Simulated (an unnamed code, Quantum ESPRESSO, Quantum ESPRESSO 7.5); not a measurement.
## Thickness dependence of 1T-MgF2

Wanted: polarisability and band edges of 1T-MgF2, layer by layer.

Calculated with Quantum ESPRESSO 7.5; plane-wave DFT, RPBE, GBRV ultrasoft pseudopotentials made under PBE (geometry by the unnamed code with PAW datasets; geometry under PBE and PBE-D3(BJ)).

## Step 1: Starting point

The cell holds 3 atoms: 2 F and 1 Mg. Its edges and angles: a = 3.100 Å, b = 3.100 Å, c = 18.789 Å, α = 90.0°, β = 90.0°, γ = 120.0°. It derives from MgF2. Vacuum lies along c.

Coordinates:

```cif
data_structure
_symmetry_space_group_name_H-M 'P 1'
_symmetry_Int_Tables_number 1
_cell_length_a 3.1000
_cell_length_b 3.1000
_cell_length_c 18.7889
_cell_angle_alpha 90.000
_cell_angle_beta 90.000
_cell_angle_gamma 120.000
_cell_volume 156.37
loop_
_atom_site_label
_atom_site_type_symbol
_atom_site_fract_x
_atom_site_fract_y
_atom_site_fract_z
_atom_site_occupancy
F1 F 0.66667 0.33333 0.45240 1
Mg2 Mg 0.00000 0.00000 0.50000 1
F3 F 0.33333 0.66667 0.54760 1
```

This sheet is a model structure: its symmetry is held, and its stability is not tested here.

## Step 2: Geometry from the unnamed code, 1 layer

The geometry comes first, from a plane-wave PAW code, so that the later runs on this slab share one structure.

The input, input.yaml:

```yaml
crystal:
  lattice:
    - [3.1, 0.0, 0.0]
    - [-1.55, 2.6846787517, 0.0]
    - [0.0, 0.0, 18.788854382]
  atoms:
    - { symbol: F, position: [0.6666666667, 0.3333333333, 0.4523958634] }
    - { symbol: Mg, position: [0.0, 0.0, 0.5] }
    - { symbol: F, position: [0.3333333333, 0.6666666667, 0.5476041366] }
kpoints:
  mp_grid: { grid: [12, 12, 1] }
hamiltonian:
  xc: pbe
scf:
  occupations: { method: fermi_dirac, width: 0.05 }
  convergence: { dr2_threshold: 1.0e-08 }
efield:
  axis: 3
  dipole_correction: true
  ramp_position: 0.97
  ramp_width: 0.04
relax:
  f_tol: 0.01
  cell: { fix: [c, alpha, beta] }
output:
  write_potential: true
  write_density: true
  volumetric_format: npy
```

On the command line:

```sh
$ dft run input.yaml --threads 4 --pin off --max-ram 8192MiB --backend cpu --events-out ev --progress --plain --runs-dir out
```

Numbers of over 12 decimals in the logs are rounded to 6 here.

Output:

```text
Warning: relax.cell: scf.convergence.dr2_threshold = 1e-8 eV is looser than the 3e-10 eV advised for a relaxation that steers and ends on the stress (1e-10 eV for each atom of the cell: 3). What an SCF threshold leaves in a stress goes as its square root, and in the free energy as the threshold itself, and one threshold admits the most on a small cell: [figures from the program's tests cut] Set scf.convergence.dr2_threshold to 3e-10 eV or tighter. The threshold is an SCF's pass mark: one that does not reach it within its budget of iterations ends unconverged, or closes short of it on a stop that the run arms, and scf.convergence.dr2_threshold's page says what that costs each kind of run
Engine: dft, aarch64-unknown-linux-gnu
Pseudopotentials: kind: paw
Pseudopotential: F, paw, valence charge 7, recommended cutoff 420 eV (normal), F.paw
Pseudopotential: Mg, paw, valence charge 10, recommended cutoff 420 eV (normal), Mg.paw
Functional definition: PBE
  parameter kappa = 0.804
  parameter beta = 0.066725
  exchange = pbe_x(kappa = kappa, mu = beta*pi^2/3)
  correlation = pbe_c(beta = beta)
Crystal: 3 atoms, lattice volume = 156.370 Å³
Basis set: ecut = 420 eV, 3039 PW (Γ), exchange–correlation on 48×48×256 points (8 copies of the dense FFT grid, shifted against one another)
Bands: 16, of which v1, the nominal top of the filled ones, is band 12 counted from 1 (11 counted from 0)
Symmetry: 6 space group operations
k-points: 19 of 144 (time reversal used)
Non-local potential: F, projectors of the file, l = 0: 2, l = 1: 2, l = 2: 1
Non-local potential: Mg, projectors of the file, l = 0: 3, l = 1: 2, l = 2: 1
PAW form: soft (Blöchl's): semilocal exchange-correlation on the pseudo side does not see the compensation charge
PAW one-centre angular grid: F, 110 points (default); XC on 64 Gauss nodes
PAW one-centre angular grid: Mg, 110 points (default); XC on 64 Gauss nodes
Initial density: superposition of atomic densities (neutral atoms: chi_scale 0, normalization atom), corrected by the library's trained network
Initial wavefunctions: pseudopotential atomic-orbital guess
Functional: x = pbe(κ = 0.804, μ = 0.219515), c = pbe(β = 0.066725)
SCF iter   1: F=—  HF=-3545.213776 eV  |F-HF|=—  |Δ(HF+E_count)|=         —  Δρ=7.24e-4  dr2=1.73e-3  ethr=1.77e-3  p=-0.000 e·Å  D=-5.93e-5 V/Å  ΔV_dip=0.00 eV  dr2_dipole=2.04e-9  V_vac-E_F(+/−)=5.41/5.41 eV  ⟨swp⟩=6.8  Hψ=1814  notcnv=0
efield: sawtooth ramp at fractional position 0.9700 (set: `efield.ramp_position`, or a place that a band, a saddle search or an elastic batch's reference lends), width 0.0400; the density the first Hamiltonian is built on has a dipole p = -0.000 e·Å; the dipole correction subtracts the counter field D = -5.93e-5 V/Å, which shifts the + side's vacuum level by +0.00 eV against the − side's; the planar-averaged density in the ramp window peaks in size at 1.3e-5 e/Å³
preconditioner: auto → none  [insulator: Δε(μ)=7.482 eV  Ē_g=17.634 eV  σ=0.050 eV  W_gap=1.00  n_scr=10 (ndim 8)  ℏωp=11.9 eV  f_vac=0.763  D(μ)=0.00/eV (n_scr^D=0)  ε∞_Penn≈1.5]
SCF iter   2: F=—  HF=-3545.214492 eV  |F-HF|=—  |Δ(HF+E_count)|=   7.16e-4  Δρ=4.29e-4  dr2=2.84e-4  ethr=7.22e-6  p=-0.000 e·Å  D=-2.50e-5 V/Å  ΔV_dip=0.00 eV  dr2_dipole=4.67e-10  V_vac-E_F(+/−)=5.58/5.58 eV  ⟨swp⟩=3.5  Hψ=837  notcnv=0
SCF iter   3: F=—  HF=-3545.214454 eV  |F-HF|=—  |Δ(HF+E_count)|=   3.75e-5  Δρ=3.11e-4  dr2=1.03e-4  ethr=1.18e-6  p=-0.000 e·Å  D=-2.59e-6 V/Å  ΔV_dip=0.00 eV  dr2_dipole=4.20e-12  V_vac-E_F(+/−)=5.67/5.67 eV  ⟨swp⟩=2.1  Hψ=521  notcnv=0
SCF iter   4: F=—  HF=-3545.214435 eV  |F-HF|=—  |Δ(HF+E_count)|=   1.97e-5  Δρ=4.35e-5  dr2=4.30e-6  ethr=4.30e-7  p=-0.000 e·Å  D=-2.52e-6 V/Å  ΔV_dip=0.00 eV  dr2_dipole=1.32e-11  V_vac-E_F(+/−)=5.69/5.69 eV  ⟨swp⟩=2.2  Hψ=453  notcnv=0
SCF iter   5: F=—  HF=-3545.214570 eV  |F-HF|=—  |Δ(HF+E_count)|=   1.35e-4  Δρ=8.43e-6  dr2=5.66e-8  ethr=1.79e-8  p=0.000 e·Å  D=1.98e-6 V/Å  ΔV_dip=-0.00 eV  dr2_dipole=7.59e-13  V_vac-E_F(+/−)=5.71/5.71 eV  ⟨swp⟩=2.0  Hψ=479  notcnv=0
SCF iter   6: F=-3545.214571 eV  HF=-3545.214571 eV  |F-HF|=2.13e-9  |Δ(HF+E_count)|=   6.40e-7  Δρ=1.55e-6  dr2=1.57e-9  ethr=4.17e-11  p=0.000 e·Å  D=7.37e-7 V/Å  ΔV_dip=-0.00 eV  dr2_dipole=3.52e-12  V_vac-E_F(+/−)=5.71/5.71 eV  ⟨swp⟩=9.9  Hψ=2059  notcnv=0
SCF 1 converged in 6 iterations: F = -3545.214571 eV  dr2 = 1.57e-9
  greatest PAW one-centre occupation: 1.000 electrons in one spin orbital (limit 2), on the Mg atom at site 1 (counted from 0), in its partial waves of l = 0
relax step   1: F+E_penalty+E_count = -3545.21457063 eV  Δ(F+E_penalty+E_count) = +0.000e0 eV  max|allowed force component| = 5.406e-1 eV/Å  Δτ_max = 0.0000 Å  P = +0.889 GPa  Ω = 156.370 Å³  fix = [c, alpha, beta]  reactions: c +0.980 GPa  (6 SCF iters, accepted)
Crystal: 3 atoms, lattice volume = 155.570 Å³
Initial density: handed on by an earlier stage of this run
Initial wavefunctions: those handed on with the density
iter 1 solved again at ethr=3.23e-5 eV; its pass at ethr=3.10e-3 eV (dr2=7.75e-3 eV) is discarded
SCF iter   1: F=—  HF=-3545.240186 eV  |F-HF|=—  |Δ(HF+E_count)|=         —  Δρ=1.94e-3  dr2=7.78e-3  ethr=3.23e-5  p=0.000 e·Å  D=1.26e-6 V/Å  ΔV_dip=-0.00 eV  dr2_dipole=2.90e-12  V_vac-E_F(+/−)=5.73/5.73 eV  ⟨swp⟩=2.1  Hψ=1746  notcnv=0
efield: sawtooth ramp at fractional position 0.9700 (set: `efield.ramp_position`, or a place that a band, a saddle search or an elastic batch's reference lends), width 0.0400; the density the first Hamiltonian is built on has a dipole p = 0.000 e·Å; the dipole correction subtracts the counter field D = 1.26e-6 V/Å, which shifts the + side's vacuum level by -0.00 eV against the − side's; the planar-averaged density in the ramp window peaks in size at 1.0e-6 e/Å³
preconditioner: auto → none  [insulator: Δε(μ)=7.489 eV  Ē_g=17.657 eV  σ=0.050 eV  W_gap=1.00  n_scr=10 (ndim 8)  ℏωp=11.9 eV  f_vac=0.763  D(μ)=0.00/eV (n_scr^D=0)  ε∞_Penn≈1.5]
SCF iter   2: F=—  HF=-3545.236743 eV  |F-HF|=—  |Δ(HF+E_count)|=   3.44e-3  Δρ=5.44e-4  dr2=3.23e-4  ethr=3.23e-5  p=0.000 e·Å  D=2.56e-6 V/Å  ΔV_dip=-0.00 eV  dr2_dipole=1.88e-12  V_vac-E_F(+/−)=5.84/5.84 eV  ⟨swp⟩=2.1  Hψ=520  notcnv=0
SCF iter   3: F=—  HF=-3545.236652 eV  |F-HF|=—  |Δ(HF+E_count)|=   9.10e-5  Δρ=2.34e-4  dr2=2.64e-5  ethr=1.35e-6  p=0.000 e·Å  D=1.13e-6 V/Å  ΔV_dip=-0.00 eV  dr2_dipole=1.65e-12  V_vac-E_F(+/−)=5.85/5.85 eV  ⟨swp⟩=2.0  Hψ=422  notcnv=0
[...]
SCF iter   5: F=—  HF=-3545.241958 eV  |F-HF|=—  |Δ(HF+E_count)|=   4.76e-5  Δρ=6.71e-6  dr2=3.68e-8  ethr=5.47e-9  p=0.000 e·Å  D=1.35e-6 V/Å  ΔV_dip=-0.00 eV  dr2_dipole=1.73e-12  V_vac-E_F(+/−)=5.93/5.93 eV  ⟨swp⟩=2.5  Hψ=495  notcnv=0
SCF iter   6: F=-3545.241958 eV  HF=-3545.241958 eV  |F-HF|=4.55e-13  |Δ(HF+E_count)|=   1.17e-8  Δρ=8.23e-7  dr2=4.84e-10  ethr=4.17e-11  p=0.000 e·Å  D=2.92e-6 V/Å  ΔV_dip=-0.00 eV  dr2_dipole=3.13e-12  V_vac-E_F(+/−)=5.93/5.93 eV  ⟨swp⟩=9.7  Hψ=1958  notcnv=0
SCF 3 converged in 6 iterations: F = -3545.241958 eV  dr2 = 4.84e-10
relax step   3: F+E_penalty+E_count = -3545.24195825 eV  Δ(F+E_penalty+E_count) = -5.275e-3 eV  max|allowed force component| = 2.094e-2 eV/Å  Δτ_max = 0.0164 Å  P = +0.128 GPa  Ω = 156.486 Å³  energy of the carried Pulay correction = -1.084e-4 eV  fix = [c, alpha, beta]  reactions: c +0.030 GPa  (6 SCF iters, accepted)
[...]
relax step   4: F+E_penalty+E_count = -3545.24171802 eV  Δ(F+E_penalty+E_count) = +2.402e-4 eV  max|allowed force component| = 2.764e-3 eV/Å  Δτ_max = 0.0005 Å  P = +0.011 GPa  Ω = 157.263 Å³  energy of the carried Pulay correction = -8.365e-4 eV  fix = [c, alpha, beta]  reactions: c -0.022 GPa  (5 SCF iters, accepted)
Initial wavefunctions: pseudopotential atomic-orbital guess (no wavefunctions were taken with the density)
iter 1 solved again at ethr=1.41e-7 eV; its pass at ethr=3.10e-3 eV (dr2=3.38e-5 eV) is discarded
SCF iter   1: F=—  HF=-3545.242482 eV  |F-HF|=—  |Δ(HF+E_count)|=         —  Δρ=3.44e-5  dr2=2.47e-7  ethr=1.41e-7  p=0.000 e·Å  D=7.33e-7 V/Å  ΔV_dip=-0.00 eV  dr2_dipole=5.93e-13  V_vac-E_F(+/−)=5.93/5.93 eV  ⟨swp⟩=4.3  Hψ=2838  notcnv=0
efield: sawtooth ramp at fractional position 0.9700 (set: `efield.ramp_position`, or a place that a band, a saddle search or an elastic batch's reference lends), width 0.0400; the density the first Hamiltonian is built on has a dipole p = 0.000 e·Å; the dipole correction subtracts the counter field D = 7.33e-7 V/Å, which shifts the + side's vacuum level by -0.00 eV against the − side's; the planar-averaged density in the ramp window peaks in size at 4.6e-7 e/Å³
preconditioner: auto → none  [insulator: Δε(μ)=7.441 eV  Ē_g=17.647 eV  σ=0.050 eV  W_gap=1.00  n_scr=10 (ndim 8)  ℏωp=11.8 eV  f_vac=0.761  D(μ)=0.00/eV (n_scr^D=0)  ε∞_Penn≈1.5]
SCF iter   2: F=—  HF=-3545.242530 eV  |F-HF|=—  |Δ(HF+E_count)|=   4.77e-5  Δρ=1.48e-5  dr2=8.36e-8  ethr=1.03e-9  p=0.000 e·Å  D=1.49e-7 V/Å  ΔV_dip=-0.00 eV  dr2_dipole=4.56e-13  V_vac-E_F(+/−)=5.93/5.93 eV  ⟨swp⟩=2.8  Hψ=595  notcnv=0
SCF iter   3: F=—  HF=-3545.242551 eV  |F-HF|=—  |Δ(HF+E_count)|=   2.08e-5  Δρ=7.57e-6  dr2=1.17e-8  ethr=3.48e-10  p=0.000 e·Å  D=6.92e-7 V/Å  ΔV_dip=-0.00 eV  dr2_dipole=1.03e-13  V_vac-E_F(+/−)=5.93/5.93 eV  ⟨swp⟩=2.0  Hψ=418  notcnv=0
iter 4 met the thresholds in force, and the SCF goes on: an eigenvalue changes by 7.98 meV, over its tolerance of 3.16 meV (output.eigenvalues, Limitations)
SCF iter   4: F=-3545.242562 eV  HF=-3545.242562 eV  |F-HF|=2.42e-7  |Δ(HF+E_count)|=   1.09e-5  Δρ=4.67e-7  dr2=1.18e-10  ethr=4.17e-11  p=0.000 e·Å  D=5.18e-7 V/Å  ΔV_dip=-0.00 eV  dr2_dipole=1.17e-14  V_vac-E_F(+/−)=5.93/5.93 eV  ⟨swp⟩=14.6  Hψ=2468  notcnv=0
SCF iter   5: F=-3545.242562 eV  HF=-3545.242562 eV  |F-HF|=1.23e-8  |Δ(HF+E_count)|=   2.30e-7  Δρ=1.69e-7  dr2=2.26e-11  ethr=1.00e-12  p=0.000 e·Å  D=6.98e-7 V/Å  ΔV_dip=-0.00 eV  dr2_dipole=1.12e-13  V_vac-E_F(+/−)=5.93/5.93 eV  ⟨swp⟩=7.7  Hψ=2020  notcnv=0
SCF 5 converged in 5 iterations: F = -3545.242562 eV  dr2 = 2.26e-11
relax step   5: F+E_penalty+E_count = -3545.24256181 eV  Δ(F+E_penalty+E_count) = -8.438e-4 eV  max|allowed force component| = 2.775e-3 eV/Å  Δτ_max = 0.0000 Å  P = +0.024 GPa  Ω = 157.263 Å³  fix = [c, alpha, beta]  reactions: c -0.006 GPa  stress off target by 3.85e-2 GPa on what of the cell is left free  SCF on the basis re-selected at this cell (its energy is not comparable with the rows above)  (5 SCF iters)
basis re-selected at this cell: Δ(F+E_penalty+E_count) = -8.438e-4 eV, ΔP = +0.012 GPa vs the last step (what re-selecting the basis moved, of the pressure what is left beyond the Pulay correction that the steps carried, after the strain that the cell walked since its last selection, with what the two solves' SCF thresholds leave and, on support functions, any second-order correction that the steps lacked; it is no m [...]
WARN: The output density's exchange-correlation potential varies sharply where the density is thin. Do not read a vacuum level from v_tot or v_xc, or from such a field of the output density. On a cell that repeats whose density bears no net charge and no dipole along the vacuum's axis use v_es (v_loc + v_h of the components); under efield.dipole_correction with no amplitude use v_es + v_field, which holds any externa [...]
SCF converged after 5 iterations
an eigenvalue changed by more than its tolerance at an iteration that met the thresholds in force, so the SCF went on 1 time: the last check found none over its tolerance
Free energy (F): -3545.242562 eV
Harris-Foulkes:  -3545.242562 eV  (|F-HF|=1.23e-8)
Internal energy: -3545.242562 eV  (E = F + TS)
E sigma→0 (E₀):  -3545.242562 eV
Fermi energy:    -3.455337 eV
Dipole field:    D = 0.000000 V/Å  (p = 0.000000 e·Å, saw-weighted, corrected)
Work function:   Φ+ = 5.9299 eV   Φ− = 5.9300 eV
Levels:          The Fermi level and band energies are counted from a zero that moves with the ramp; work functions are not
--- Per-component energies (eV) ---
  E_band       = -634.299258
  E_kinetic    = 492.419127
  E_local      = -16576.201637  (includes V_loc(G=0)·N_el)
  E_nonlocal   = 241.636862
  E_hartree    = 7806.024330
  E_xc         = -190.100374
  E_vxc        = -243.891557  (∫ρ·V_xc dr)
  E_paw        = -693.729935  (= ΣΔE_a)
  E_vpaw       = -160.314797  (= ΣTr[D̂ρ^β])
  E_aug_tail   = 0.004186  (compensation charges beyond the density's cutoff)
  E_efield     = 0.000000  (sawtooth field / dipole correction)
  E_vefield    = -0.000001  (∫n·V_field dr)
  E_ewald      = 5374.704879
  E_smearing   = -0.000000  (= −TS)
  E_closure    = 0.000000  (closes the sum)
  Σ components = -3545.242562   (vs F -3545.242562, Δ=0.00e0)
--- Forces (eV/Å), atoms counted from 1 ---
  atom   1  F      0.00000000    -0.00000000     0.00276522
  atom   2  Mg    -0.00000000     0.00000000     0.00000907
  atom   3  F      0.00000000     0.00000000    -0.00277461
  max |Σ_I F_I| component: 3.15e-7 eV/Å
--- Stress (GPa, compression-positive) ---
        0.038459       0.000000      -0.000000
        0.000000       0.038459       0.000000
       -0.000000       0.000000      -0.005986
  P = ⅓ Tr σ = 0.0236 GPa (0.236 kbar)
--- Band table (eV; the first three rows and the last of 19) ---
  k-point 0: bands = [... 8 lower, -8.3005, -7.6610, -7.6610, -7.5073, 0.1711, 1.7143, 2.4756, 3.2898]
  k-point 1: bands = [... 8 lower, -8.3254, -7.7628, -7.6731, -7.4279, 0.4032, 1.8537, 2.6225, 3.4397]
  k-point 2: bands = [... 8 lower, -8.3917, -7.9727, -7.7073, -7.3163, 1.0371, 2.2667, 3.0615, 3.8822]
  k-point 18: bands = [... 8 lower, -9.4156, -8.3065, -7.5277, -7.5277, 6.2418, 6.8232, 6.8233, 7.0922]
--- Relaxed structure (4 steps of the walk, 4 accepted, 1 SCFs on fresh bases) ---
  F+E_penalty+E_count = -3545.24256181 eV   max|allowed force component| = 2.775e-3 eV/Å   (the final SCF, on the basis selected at the relaxed cell)
  cell:  # Å, volume = 157.2629 Å³
    - [3.108835, 3.269712126164724e-19, 0]
    - [-1.554418, 2.692330, 0]
    - [0, 0, 18.788854382]
  atoms:
    - { symbol: F, position: [0.666667, 0.333333, 0.449822] }
    - { symbol: Mg, position: [0, 0, 0.500000] }
    - { symbol: F, position: [0.333333, 0.666667, 0.550178] }
```

Wall time 4.7 s (4 threads of Arm Neoverse V2, shared host); peak memory 0.45 GiB.

The steps of the relaxation:

```
step  energy less that of the first step (eV)  largest force component (eV/Å)  pressure (GPa)  volume (Å³)
   1                                   0.0000                          0.5406            0.89       156.37
   2                                  -0.0221                          0.2263            0.52       155.57
   3                                  -0.0274                          0.0209            0.13       156.49
   4                                  -0.0271                          0.0028            0.01       157.26
  5*                                  -0.0280                          0.0028            0.02       157.26
```

Relaxation steps marked * repeat the geometry before them on a plane-wave basis chosen anew for their cell, so energy and pressure can jump there.

```
cell as run  before  after  change
      a (Å)   3.100  3.109  +0.3 %
      b (Å)   3.100  3.109  +0.3 %
```

The atoms that moved most (Å, along periodic axes as changes of fractional coordinates times the final cell, across vacuum about the mean position):

```
atom     dx     dy      dz  length
  F3  0.000  0.000   0.048   0.048
  F1  0.000  0.000  -0.048   0.048
```

The relaxed structure:

```xyz
3
Lattice="3.1088 0.0000 0.0000 -1.5544 2.6923 0.0000 0.0000 0.0000 18.7889" Properties=species:S:1:pos:R:3
F     1.5544    0.8974    8.4516
Mg    0.0000    0.0000    9.3944
F     0.0000    1.7949   10.3372
```

This step gave:

- free energy: -3545.2426 eV
- Fermi energy: -3.455 eV
- gap by band count: 7.440 eV
- symmetry operations: 6
- dipole along the normal: 1.66e-7 e·Å
- vacuum level at the upper face over a Fermi level inside the gap: 5.930 eV
- vacuum level at the lower face over a Fermi level inside the gap: 5.930 eV

(Part 1 of 7 ends here.)

[Logs are printed without paths, hosts, clocks, repeated set-up lines and the standing remarks that a program may print on its own settings, such as how far it seeks lower states.]

[Hosts, paths, dates, database ids (printed as entryN), source tags and the programs' standing remarks are cut or masked in the printed files.]

[Maps of the electrostatic potential energy from the unnamed code leave out the sawtooth potential of an applied field or a dipole correction, so their vacuum need not be flat; planar profiles and work functions include it.]
